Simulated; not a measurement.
**1 ML Fe on Ru(0001), fcc site, 3 substrate layers: which magnetic order is lowest**

A self-consistent run ends on one state, which hangs on the start. Several orders of 1 ML Fe on Ru(0001), fcc site, 3 substrate layers are therefore started and their energies compared.

Calculated with an electronic-structure code; PBE; plane-wave spin-polarised DFT, collinear, PAW, self-consistent single point; PAW set soft_1.

In doubt: couplings from runs with rigid moments are approximate, which bears on exchange couplings and what follows from them.

## Step 1: The starting structure

The cell holds 4 atoms: 3 Ru and 1 Fe. Cell: a = 2.706 Å, b = 2.706 Å, c = 20.376 Å, α = 90.0°, β = 90.0°, γ = 120.0°. pseudomorphic film on the measured substrate lattice, hard-sphere layer spacings, unrelaxed, 14 A of vacuum. Vacuum lies along c.

## Step 2: Start 1: ferro +

The first start has every moment pointing the same way.

File input.yaml:

```yaml
crystal:
  lattice:
    - [2.7058, 0.0, 0.0]
    - [-1.3529, 2.343292, 0.0]
    - [0.0, 0.0, 20.376368]
  atoms:
    - { symbol: Ru, position: [0.0, 0.0, 0.343535] }
    - { symbol: Ru, position: [0.666667, 0.333333, 0.448605] }
    - { symbol: Ru, position: [0.0, 0.0, 0.553676] }
    - { symbol: Fe, position: [0.333333, 0.666667, 0.656465], spin: 2.8 }
magnetization:
  spin_polarized: true
kpoints:
  mp_grid: { grid: [18, 18, 1] }
hamiltonian:
  xc: pbe
  pseudopotentials: { kind: paw, paw: { folder: soft_1 } }
scf:
  occupations: { method: fermi_dirac, width: 0.05 }
checkpoint:
  write: ground.run
  compress: false
  write_wavefunctions: false
  write_every: 100000
```

Launch:

```console
$ dft run input.yaml --threads 4 --pin off --max-ram 8192MiB --backend cpu --events-out ev --progress --plain --runs-dir out
```

Numbers of over 12 decimals in the logs are rounded to 6 here.

Log:

```text
Warning: the atoms were moved onto the symmetric positions of the space group found under crystal.symmetry.tolerance 1.0e-5 (fractional; no operation is sought that the atoms, as they stand in a round, miss by more than twice it, and no atom is moved by as much as it), and the run uses the moved positions. Before a round's move an operation carried an atom to 2.71e-6 Å from where it should land, the largest such dist [...]
Engine: dft, aarch64-unknown-linux-gnu
Pseudopotentials: kind: paw
Pseudopotential: Ru, paw, valence charge 16, recommended cutoff 420 eV (normal), soft_1/Ru.paw
Pseudopotential: Fe, paw, valence charge 16, recommended cutoff 420 eV (normal), soft_1/Fe.paw
Functional definition: PBE
  parameter kappa = 0.804
  parameter beta = 0.066725
  exchange = pbe_x(kappa = kappa, mu = beta*pi^2/3)
  correlation = pbe_c(beta = beta)
Crystal: 4 atoms, lattice volume = 129.196 Å³
Basis set: ecut = 420 eV, 2559 PW (Γ)
Bands: 41, of which v1, the nominal top of the filled ones, is band 32 counted from 1 (31 counted from 0)
Symmetry: 6 space group operations
Space group: P3m1 (ITA 156), of the structure as read, at distance tolerance 5.1e-5 Å
Magnetic group: BNS 156.49 (UNI 1279), of the structure as read, at distance tolerance 5.1e-5 Å
k-points: 37 of 324 (time reversal used)
Non-local potential: Ru, projectors of the file, l = 0: 3, l = 1: 2, l = 2: 2, l = 3: 1
Non-local potential: Fe, projectors of the file, l = 0: 3, l = 1: 2, l = 2: 3, l = 3: 1
PAW form: soft (Blöchl's): semilocal exchange-correlation on the pseudo side does not see the compensation charge
PAW one-centre angular grid: Ru, 590 points (default); XC on 64 Gauss nodes
PAW one-centre angular grid: Fe, 590 points (default); XC on 64 Gauss nodes
Initial density: superposition of atomic densities (neutral atoms: chi_scale 0, normalization atom)
Starting moments: Σ|m| = 2.8 μB on 1 of 4 sites
Initial wavefunctions: pseudopotential atomic-orbital guess
Functional: x = pbe(κ = 0.804, μ = 0.219515), c = pbe(β = 0.066725)
SCF iter   1: F=—  HF=-22115.917950 eV  |F-HF|=—  |Δ(HF+E_count)|=         —  Δρ=4.02e-2 (↑3.70e-2 ↓4.02e-2)  dr2=2.47e1  dr2_m=6.51e-2  M=2.758 μB ∫|m|=2.865 μB  β_m=0.30  ethr=3.10e-3  ⟨swp⟩=9.4  Hψ=14155  notcnv=0  defer=2
Mixer restart at iter 1: flushing history
preconditioner: auto → LDOS  [metal: Δε(μ)=0.005 eV  Ē_g=5.528 eV  σ=0.050 eV  W_gap=0.03  n_scr=14 (ndim 8)  ℏωp=18.5 eV  f_vac=0.511  D(μ)=4.18/eV (n_scr^D=14)]
spin=Collinear: LDOS preconditioning applied to the charge; magnetization (m = ρ↑ − ρ↓) channel mixes plain (no charge-response kernel on spin).
SCF iter   2: F=—  HF=-22114.319905 eV  |F-HF|=—  |Δ(HF+E_count)|=    1.60e0  Δρ=2.01e-2 (↑2.01e-2 ↓1.97e-2)  dr2=5.76e0  dr2_m=9.62e-2  M=2.885 μB ∫|m|=3.008 μB  β_m=0.41  ethr=3.10e-3  ⟨swp⟩=2.4  Hψ=6228  notcnv=0  defer=89
SCF iter   3: F=—  HF=-22114.321308 eV  |F-HF|=—  |Δ(HF+E_count)|=   1.40e-3  Δρ=9.15e-3 (↑6.23e-3 ↓9.15e-3)  dr2=1.63e-1  dr2_m=4.05e-2  M=2.951 μB ∫|m|=3.146 μB  β_m=0.50  ethr=3.10e-3  ⟨swp⟩=2.4  Hψ=4861  notcnv=0  defer=89
SCF iter   4: F=—  HF=-22114.363478 eV  |F-HF|=—  |Δ(HF+E_count)|=   4.22e-2  Δρ=3.91e-3 (↑3.30e-3 ↓3.91e-3)  dr2=6.38e-2  dr2_m=7.30e-3  M=2.920 μB ∫|m|=3.145 μB  β_m=0.70  ethr=2.55e-4  ⟨swp⟩=2.9  Hψ=5422  notcnv=0  defer=77
SCF iter   5: F=—  HF=-22114.396362 eV  |F-HF|=—  |Δ(HF+E_count)|=   3.29e-2  Δρ=2.12e-3 (↑2.12e-3 ↓1.38e-3)  dr2=1.13e-2  dr2_m=1.99e-3  M=2.859 μB ∫|m|=3.139 μB  β_m=0.61  ethr=9.97e-5  ⟨swp⟩=2.3  Hψ=4844  notcnv=0  defer=77
SCF iter   6: F=—  HF=-22114.394127 eV  |F-HF|=—  |Δ(HF+E_count)|=   2.24e-3  Δρ=7.93e-4 (↑6.41e-4 ↓7.93e-4)  dr2=2.49e-3  dr2_m=3.50e-4  M=2.864 μB ∫|m|=3.150 μB  β_m=0.76  ethr=1.77e-5  ⟨swp⟩=3.1  Hψ=6274  notcnv=0  defer=77
SCF iter   7: F=—  HF=-22114.395166 eV  |F-HF|=—  |Δ(HF+E_count)|=   1.04e-3  Δρ=4.14e-4 (↑2.70e-4 ↓4.14e-4)  dr2=8.15e-4  dr2_m=3.41e-5  M=2.855 μB ∫|m|=3.159 μB  β_m=0.65  ethr=3.89e-6  ⟨swp⟩=2.4  Hψ=4973  notcnv=0  defer=77
SCF iter   8: F=—  HF=-22114.395052 eV  |F-HF|=—  |Δ(HF+E_count)|=   1.14e-4  Δρ=1.45e-4 (↑1.34e-4 ↓1.45e-4)  dr2=6.32e-5  dr2_m=1.84e-5  M=2.854 μB ∫|m|=3.165 μB  β_m=0.82  ethr=1.27e-6  ⟨swp⟩=2.0  Hψ=4185  notcnv=0  defer=77
SCF iter   9: F=—  HF=-22114.395090 eV  |F-HF|=—  |Δ(HF+E_count)|=   3.80e-5  Δρ=1.06e-4 (↑1.06e-4 ↓6.63e-5)  dr2=4.00e-5  dr2_m=3.50e-6  M=2.855 μB ∫|m|=3.168 μB  β_m=0.71  ethr=9.88e-8  ⟨swp⟩=2.9  Hψ=5805  notcnv=0  defer=77
SCF iter  10: F=—  HF=-22114.395087 eV  |F-HF|=—  |Δ(HF+E_count)|=   2.77e-6  Δρ=5.15e-5 (↑5.15e-5 ↓4.49e-5)  dr2=7.87e-6  dr2_m=1.44e-6  M=2.856 μB ∫|m|=3.170 μB  β_m=0.68  ethr=6.25e-8  ⟨swp⟩=2.6  Hψ=5283  notcnv=0  defer=77
SCF iter  11: F=—  HF=-22114.395087 eV  |F-HF|=—  |Δ(HF+E_count)|=   2.76e-8  Δρ=2.76e-5 (↑2.76e-5 ↓2.12e-5)  dr2=1.98e-6  dr2_m=6.05e-7  M=2.856 μB ∫|m|=3.171 μB  β_m=0.76  ethr=1.23e-8  ⟨swp⟩=2.1  Hψ=4587  notcnv=0  defer=77
SCF iter  12: F=—  HF=-22114.395088 eV  |F-HF|=—  |Δ(HF+E_count)|=   3.60e-7  Δρ=1.40e-5 (↑1.32e-5 ↓1.40e-5)  dr2=4.16e-7  dr2_m=1.53e-7  M=2.857 μB ∫|m|=3.172 μB  β_m=0.79  ethr=3.09e-9  ⟨swp⟩=2.4  Hψ=4883  notcnv=0  defer=77
SCF iter  13: F=—  HF=-22114.395088 eV  |F-HF|=—  |Δ(HF+E_count)|=   1.70e-7  Δρ=6.33e-6 (↑6.33e-6 ↓5.66e-6)  dr2=6.72e-8  dr2_m=3.25e-8  M=2.857 μB ∫|m|=3.173 μB  β_m=0.90  ethr=6.49e-10  ⟨swp⟩=3.2  Hψ=6270  notcnv=0  defer=77
SCF iter  14: F=-22114.395088 eV  HF=-22114.395088 eV  |F-HF|=2.83e-8  |Δ(HF+E_count)|=   5.56e-8  Δρ=2.80e-6 (↑2.80e-6 ↓2.14e-6)  dr2=3.64e-8  dr2_m=2.60e-9  M=2.857 μB ∫|m|=3.173 μB  ethr=1.05e-10  ⟨swp⟩=1.1  Hψ=8447  notcnv=0
SCF 1 converged in 14 iterations: F = -22114.395088 eV  dr2 = 3.64e-8
  greatest PAW one-centre occupation: 1.001 electrons in one spin orbital (limit 2), on the Fe atom at site 3 (counted from 0), in its partial waves of l = 1
SCF converged after 14 iterations
Magnetization: 2.8570 μB (33.4285 up, 30.5715 down)
Absolute magnetization: 3.1760 μB (∫|ρ↑−ρ↓|, with the PAW one-centre terms)
Spin contamination: 0.2826 ħ² per cell (⟨S²⟩ above its minimum at these occupations)
Per-site moments (μB) at R_I (Å): [(0.125391, 1.093249), (-0.037221, 1.093249), (0.00365351, 1.077821), (2.753452, 1.077821)]
Free energy (F): -22114.395088 eV
Harris-Foulkes:  -22114.395088 eV  (|F-HF|=2.83e-8)
Internal energy: -22114.349498 eV  (E = F + TS)
E sigma→0 (E₀):  -22114.372293 eV
Entropy (-TS):   -0.045590 eV (-11.398 meV/atom)
Fermi energy:    6.241075 eV
--- Per-component energies (eV) ---
  E_band       = -1390.047624
  E_kinetic    = 1702.335325
  E_local      = -75527.432223  (includes V_loc(G=0)·N_el)
  E_nonlocal   = 1532.418595
  E_hartree    = 36434.904031
  E_xc         = -615.892390
  E_vxc        = -780.551963  (∫ρ·V_xc dr)
  E_paw        = -11888.559990  (= ΣΔE_a)
  E_vpaw       = -1186.638961  (= ΣTr[D̂ρ^β])
  E_aug_tail   = 0.000895  (compensation charges beyond the density's cutoff)
  E_ewald      = 26247.876260
  E_smearing   = -0.045590  (= −TS)
  E_closure    = -0.000000  (closes the sum)
  Σ components = -22114.395088   (vs F -22114.395088, Δ=0.00e0)
```

Elapsed: 15 s, on 4 threads of Arm Neoverse V1, shared host; peak memory 0.57 GiB; 58 s of CPU time.

Reading the cycles: dr2 is the Hartree energy of the density residual (eV), the measure of convergence; HF is the Harris–Foulkes estimate of the energy, which meets the free energy F at convergence.

Site moment by atom:

| atom | site moment (μB) |
| --- | --- |
| Ru1 | 0.13 |
| Ru2 | -0.04 |
| Ru3 | 0.00 |
| Fe4 | 2.75 |

The run ends ferromagnetic, with moments up to 2.75 μB.

## Step 3: Run 2 (antiferro q=(0,1/2,0) +−)

Wavevectors q are in fractions of the reciprocal vectors of the first cell as typed.

Now an order with opposed moments, at the same cutoff and smearing.

This order needs a doubled cell of 8 atoms.

input.yaml, the sections that differ from step 2:

```yaml
crystal:
  lattice:
    - [2.7058, 0.0, 0.0]
    - [-2.7058, 4.686584, 0.0]
    - [0.0, 0.0, 20.376368]
  atoms:
    - { symbol: Ru, position: [0.0, 0.0, 0.343535] }
    - { symbol: Ru, position: [0.0, 0.5, 0.343535] }
    - { symbol: Ru, position: [0.666667, 0.1666665, 0.448605] }
    - { symbol: Ru, position: [0.666667, 0.6666665, 0.448605] }
    - { symbol: Ru, position: [0.0, 0.0, 0.553676] }
    - { symbol: Ru, position: [0.0, 0.5, 0.553676] }
    - { symbol: Fe, position: [0.333333, 0.3333335, 0.656465], spin: 2.8 }
    - { symbol: Fe, position: [0.333333, 0.8333335, 0.656465], spin: -2.8 }
kpoints:
  mp_grid: { grid: [18, 9, 1] }
# magnetization, hamiltonian, scf, checkpoint: as in step 2
```

Log:

```text
[...]
Crystal: 8 atoms, lattice volume = 258.392 Å³
Basis set: ecut = 420 eV, 5067 PW (Γ)
Bands: 81, of which v1, the nominal top of the filled ones, is band 64 counted from 1 (63 counted from 0)
Symmetry: 2 space group operations
[...]
k-points: 50 of 162 (time reversal used)
[...]
Starting moments: Σ|m| = 5.6 μB on 2 of 8 sites
Starting magnetic order: antiferromagnet; a translation exchanges its spin sublattices: spin-degenerate at every k-point
[...]
SCF iter   1: F=—  HF=-44232.069789 eV  |F-HF|=—  |Δ(HF+E_count)|=         —  Δρ=3.75e-2 (↑3.75e-2 ↓3.75e-2)  dr2=3.91e1  dr2_m=8.14e-2  M=0.000 μB ∫|m|=5.641 μB  β_m=0.30  ethr=3.10e-3  ⟨swp⟩=7.9  Hψ=17247  notcnv=0  defer=52
[...]
SCF iter  14: F=-44228.818084 eV  HF=-44228.818085 eV  |F-HF|=7.34e-8  |Δ(HF+E_count)|=   5.17e-6  Δρ=3.28e-6 (↑3.28e-6 ↓3.27e-6)  dr2=8.65e-8  dr2_m=1.21e-8  M=0.000 μB ∫|m|=6.179 μB  ethr=7.81e-11  ⟨swp⟩=1.1  Hψ=11973  notcnv=0
SCF 1 converged in 14 iterations: F = -44228.818084 eV  dr2 = 8.65e-8
[...]
SCF converged after 14 iterations
Magnetization: 0.0000 μB (64.0000 up, 64.0000 down)
Absolute magnetization: 6.2062 μB (∫|ρ↑−ρ↓|, with the PAW one-centre terms)
[...]
Per-site moments (μB) at R_I (Å): [(0.040015, 1.093249), (-0.040015, 1.093249), (-0.00681198, 1.093249), (0.00681198, 1.093249), (0.018372, 1.077821), (-0.018372, 1.077821), (2.724651, 1.077821), (-2.724651, 1.077821)]
Free energy (F): -44228.818084 eV
[...]
Internal energy: -44228.734373 eV  (E = F + TS)
E sigma→0 (E₀):  -44228.776229 eV
Entropy (-TS):   -0.083711 eV (-10.464 meV/atom)
Fermi energy:    6.229506 eV
[...]
```

Wall time 49 s (4 threads); peak memory 1.5 GiB; 3.2 min of CPU time.

Site moment by atom:

| atom | site moment (μB) |
| --- | --- |
| Ru1 | 0.04 |
| Ru2 | -0.04 |
| Ru3 | -0.01 |
| Ru4 | 0.01 |
| Ru5 | 0.02 |
| Ru6 | -0.02 |
| Fe7 | 2.72 |
| Fe8 | -2.72 |

The run ends antiferromagnetic, with moments up to 2.72 μB, 3.49 meV an atom below the first run in free energy.

## Step 4: The states side by side

Lowest of the starts tried; no proof of the ground state. Ranking, by row:

```csv
typed order,final state,order kept,energy over the lowest (meV an atom),energy (meV a magnetic atom),largest moment (μB),net moment (μB a cell),atoms
"antiferro q=(0,1/2,0) +-",antiferromagnetic,yes,0,0,2.725,0,8
ferro +,ferromagnetic,yes,3.489,13.95,2.753,2.857,4
```

## Step 5: Outcome

| Item | Value |
| --- | --- |
| lowest state found | antiferromagnetic (typed antiferro q=(0,1/2,0) +−) |
| largest site moment in that state | 2.72 μB |
| net moment a cell in that state | 0 μB |
| next state | ferromagnetic, 14.0 meV a magnetic atom higher |

In words: Of the runs that finished, the antiferromagnetic state from the start «antiferro q=(0,1/2,0) +−» lies lowest, with moments up to 2.72 μB, 14 meV a magnetic atom below the next, a ferromagnetic state. The moments on Fe change by no more than 2 % between the orders, so they keep their size. A coupling run on the lowest state with moments reads a negative rotation (-23 meV a cell at q = (0.35, -0.38, 0.00) of its cell, a point of a coarse mesh), so another order, collinear or not, may lie lower; for orders in the ranking the self-consistent energies outweigh this reading.

Caveats: Only free energies at a smearing of 0.05 eV are compared; with states at the Fermi level the differences shift at zero width. Only 2 distinct collinear end states were compared; further patterns, canted and longer-period orders are not in the ranking.

[Logs and program files are shortened in this print: banners, set-up blocks, solver, clock and traceback lines can be left out without a mark of their own.]

[Logs are printed without paths, hosts, clocks, repeated set-up lines and the standing remarks that a program may print on its own settings, such as how far it seeks lower states.]

[Hosts, paths, dates, database ids (printed as entryN), source tags and the programs' standing remarks are cut or masked in the printed files.]

[Where a cell is said to come from a database of computed structures, the database is the Materials Project.]
